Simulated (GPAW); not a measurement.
# The basis that the transmission of a carbon nanotube (3, 3); one C replaced by Al needs, part 2 of 2

Aim: T(E), conductance and thermopower of a carbon nanotube (3, 3); one C replaced by Al, and what cheaper settings cost in accuracy.

GPAW 26.7.0; GPAW LCAO, PAW setups; Landauer transmission from Green's functions with principal layers (ASE), zero bias.

So far, transmission at the Fermi level (one spin): step 2 (single-zeta polarised basis, PBE, GPAW) 1.72; step 3 (basis sz(dzp), PBE, GPAW) 1.70; step 4 (revPBE) 1.72.

## 7. Functional RPBE, grid spacing 0.22, smearing 0.3

The functional moves levels against the Fermi level. The real-space grid carries density and potential; a coarse one breaks translation symmetry along the lead and scatters electrons that should pass. Smearing helps the SCF of a metal converge, but it blurs occupations at band edges near the Fermi level.

This step: GPAW LCAO, PAW setups; Landauer transmission from Green's functions with principal layers (ASE), zero bias (GPAW 26.7.0).

run.py

```python
import json
import numpy as np
from ase import Atoms
from ase.transport.calculators import TransportCalculator
from gpaw import GPAW, FermiDirac
from gpaw.lcao.tools import get_lcao_hamiltonian
from scipy.linalg import eigh

# The junction with lead layers at both ends, along the third cell vector
device = Atoms(
    ['C', 'C', 'C', 'C', 'C', 'C', 'C', 'C', 'C', 'C', 'C', 'C', 'C', 'C', 'C', 'C', 'C', 'C', 'C', 'C', 'C', 'C', 'C', 'C', 'C', 'C', 'C', 'C', 'C', 'C', 'C', 'C', 'C', 'C', 'C', 'C', 'C', 'C', 'C', 'C', 'C', 'C', 'C', 'C', 'C', 'C', 'C', 'C', 'C', 'C', 'C', 'C', 'C', 'C', 'C', 'C', 'C', 'C', 'C', 'C', 'C', 'C', 'C', 'C', 'C', 'C', 'Al', 'C', 'C', 'C', 'C', 'C', 'C', 'C', 'C', 'C', 'C', 'C', 'C', 'C', 'C', 'C', 'C', 'C', 'C', 'C', 'C', 'C', 'C', 'C', 'C', 'C', 'C', 'C', 'C', 'C', 'C', 'C', 'C', 'C', 'C', 'C', 'C', 'C', 'C', 'C', 'C', 'C', 'C', 'C', 'C', 'C', 'C', 'C', 'C', 'C', 'C', 'C', 'C', 'C', 'C', 'C', 'C', 'C', 'C', 'C', 'C', 'C', 'C', 'C', 'C', 'C', 'C', 'C', 'C', 'C', 'C', 'C', 'C', 'C', 'C', 'C', 'C', 'C'],
    positions=[
        [4.12267, 6.72967, 0.61488],
        [5.01700, 7.79550, 0.61488],
        [5.01700, 4.27250, 0.61488],
        [6.38720, 4.03090, 0.61488],
        [7.59213, 7.34143, 0.61488],
        [8.06800, 6.03400, 0.61488],
        [4.00000, 6.03400, 1.84463],
        [4.47587, 4.72657, 1.84463],
        [5.68080, 8.03710, 1.84463],
        [7.05100, 7.79550, 1.84463],
        [7.05100, 4.27250, 1.84463],
        [7.94534, 5.33833, 1.84463],
        [4.12267, 6.72967, 3.07439],
        [5.01700, 7.79550, 3.07439],
        [5.01700, 4.27250, 3.07439],
        [6.38720, 4.03090, 3.07439],
        [7.59213, 7.34143, 3.07439],
        [8.06800, 6.03400, 3.07439],
        [4.00000, 6.03400, 4.30415],
        [4.47587, 4.72657, 4.30415],
        [5.68080, 8.03710, 4.30415],
        [7.05100, 7.79550, 4.30415],
        [7.05100, 4.27250, 4.30415],
        [7.94534, 5.33833, 4.30415],
        [4.12267, 6.72967, 5.53390],
        [5.01700, 7.79550, 5.53390],
        [5.01700, 4.27250, 5.53390],
        [6.38720, 4.03090, 5.53390],
        [7.59213, 7.34143, 5.53390],
        [8.06800, 6.03400, 5.53390],
[... 108 atom lines left out ...]
        [4.00000, 6.03400, 28.89927],
        [4.47587, 4.72657, 28.89927],
        [5.68080, 8.03710, 28.89927],
        [7.05100, 7.79550, 28.89927],
        [7.05100, 4.27250, 28.89927],
        [7.94534, 5.33833, 28.89927]],
    cell=[[12.068, 0.0, 0.0], [0.0, 12.068, 0.0], [0.0, 0.0, 29.51415]],
    pbc=True)

# One principal layer of the lead: the first 36 atoms of the device
lead = Atoms(
    ['C', 'C', 'C', 'C', 'C', 'C', 'C', 'C', 'C', 'C', 'C', 'C', 'C', 'C', 'C', 'C', 'C', 'C', 'C', 'C', 'C', 'C', 'C', 'C', 'C', 'C', 'C', 'C', 'C', 'C', 'C', 'C', 'C', 'C', 'C', 'C'],
    positions=[
        [4.12267, 6.72967, 0.61488],
        [5.01700, 7.79550, 0.61488],
        [5.01700, 4.27250, 0.61488],
        [6.38720, 4.03090, 0.61488],
        [7.59213, 7.34143, 0.61488],
        [8.06800, 6.03400, 0.61488],
        [4.00000, 6.03400, 1.84463],
        [4.47587, 4.72657, 1.84463],
        [5.68080, 8.03710, 1.84463],
        [7.05100, 7.79550, 1.84463],
        [7.05100, 4.27250, 1.84463],
        [7.94534, 5.33833, 1.84463],
        [4.12267, 6.72967, 3.07439],
        [5.01700, 7.79550, 3.07439],
        [5.01700, 4.27250, 3.07439],
        [6.38720, 4.03090, 3.07439],
        [7.59213, 7.34143, 3.07439],
        [8.06800, 6.03400, 3.07439],
        [4.00000, 6.03400, 4.30415],
        [4.47587, 4.72657, 4.30415],
        [5.68080, 8.03710, 4.30415],
        [7.05100, 7.79550, 4.30415],
        [7.05100, 4.27250, 4.30415],
        [7.94534, 5.33833, 4.30415],
        [4.12267, 6.72967, 5.53390],
        [5.01700, 7.79550, 5.53390],
        [5.01700, 4.27250, 5.53390],
        [6.38720, 4.03090, 5.53390],
        [7.59213, 7.34143, 5.53390],
        [8.06800, 6.03400, 5.53390],
        [4.00000, 6.03400, 6.76366],
        [4.47587, 4.72657, 6.76366],
        [5.68080, 8.03710, 6.76366],
        [7.05100, 7.79550, 6.76366],
        [7.05100, 4.27250, 6.76366],
        [7.94534, 5.33833, 6.76366]],
    cell=[[12.068, 0.0, 0.0], [0.0, 12.068, 0.0], [0.0, 0.0, 7.37854]],
    pbc=True)

settings = dict(mode='lcao', basis='szp(dzp)', xc='RPBE', h=0.22,
                occupations=FermiDirac(0.3), maxiter=250,
                mixer=dict(beta=0.1, nmaxold=8, weight=100.0),
                convergence=dict(density=0.0001))
energies = np.arange(-2, 2 + 1e-9, 0.05)
eta = 0.0001
n1, n2 = 1, 1
# k and -k transmit alike, so half of the mesh across the current serves
mesh = [(i, j) for i in range(n1) for j in range(n2) if (i, j) <= (-i % n1, -j % n2)]
weights = np.array([1 if (i, j) == (-i % n1, -j % n2) else 2 for i, j in mesh]) / (n1 * n2)

# [... helper functions left out ...]
fermi_lead = ground_state(lead, (1, 1, 15), 'lead.txt')
fermi_device = ground_state(device, (1, 1, 3), 'device.txt')
# [... loop over the mesh left out, but for ...]
        # Shift the lead onto the potential of the device's first layer
        shift = ((H[:, 0, 0] - H0[:, 0, 0]) / S0[0, 0]).real.mean()
# [...]
kT = 8.617333e-5 * 200
bias = [0.1, 0.2, 0.5, 1.0, 1.5, 2.0]
# [... integrals and printing left out ...]
```

The run is started by

```sh
> OMP_NUM_THREADS=1 OPENBLAS_NUM_THREADS=1 python run.py
```

Wall time 16 min (1 thread of Arm Neoverse V2, shared host); peak memory 2.1 GiB.

The run finished with changed settings (xc = "RPBE", h = 0.22 and width = 0.3); it serves as a test.

Side by side:

```
                                           quantity   this run  sound run  difference
                                   conductance (G₀)     1.6707     1.7042     -0.0335
largest coupling past the next principal layer (eV)  3.568e-15  5.163e-15    -1.6e-15
   largest misfit of the first principal layer (eV)   0.020469   0.033381     -0.0129
                    shift that aligns the lead (eV)  0.0011652  0.0036956    -0.00253
         transmission at the Fermi level (one spin)     1.6710     1.7205     -0.0495
```

## 8. Outcome

```json
{
 "conductance": "1.70 G₀",
 "transmission at the Fermi level, mean of the spins": "1.72",
 "thermopower": "about 0 (under 1.5 μV/K)"
}
```

**Reading.** In the szp basis the junction conducts 1.70 G₀ at 200 K, with T = 1.72 a spin at the Fermi level; the sz basis reaches that conductance within 10 %. At the Fermi level two eigenchannels carry the current (1.00 and 0.72). Measured against the first run (szp), the nearest curve is that of szp-revPBE (r.m.s. 0.078) and the farthest that of sz (0.81). Over the compared runs wall time goes from 180 s (sz) to 1002 s (szp), on a shared host. The geometry was built from estimated bond lengths and not relaxed, so the numbers describe this model structure. The run had no spin polarisation, so a magnetic state, which chains and small molecules with open shells often have, wasn't tested. The currents use the zero-bias T(E) throughout, which holds only while the bias is small against the distance to the nearest feature. The energy step is wider than the thermal energy, so the conductance and thermopower rest on interpolation of T(E).

[Logs are printed without paths, hosts, clocks, repeated set-up lines and the standing remarks that a program may print on its own settings, such as how far it seeks lower states.]

[Hosts, paths, dates, database ids (printed as entryN), source tags and the programs' standing remarks are cut or masked in the printed files.]
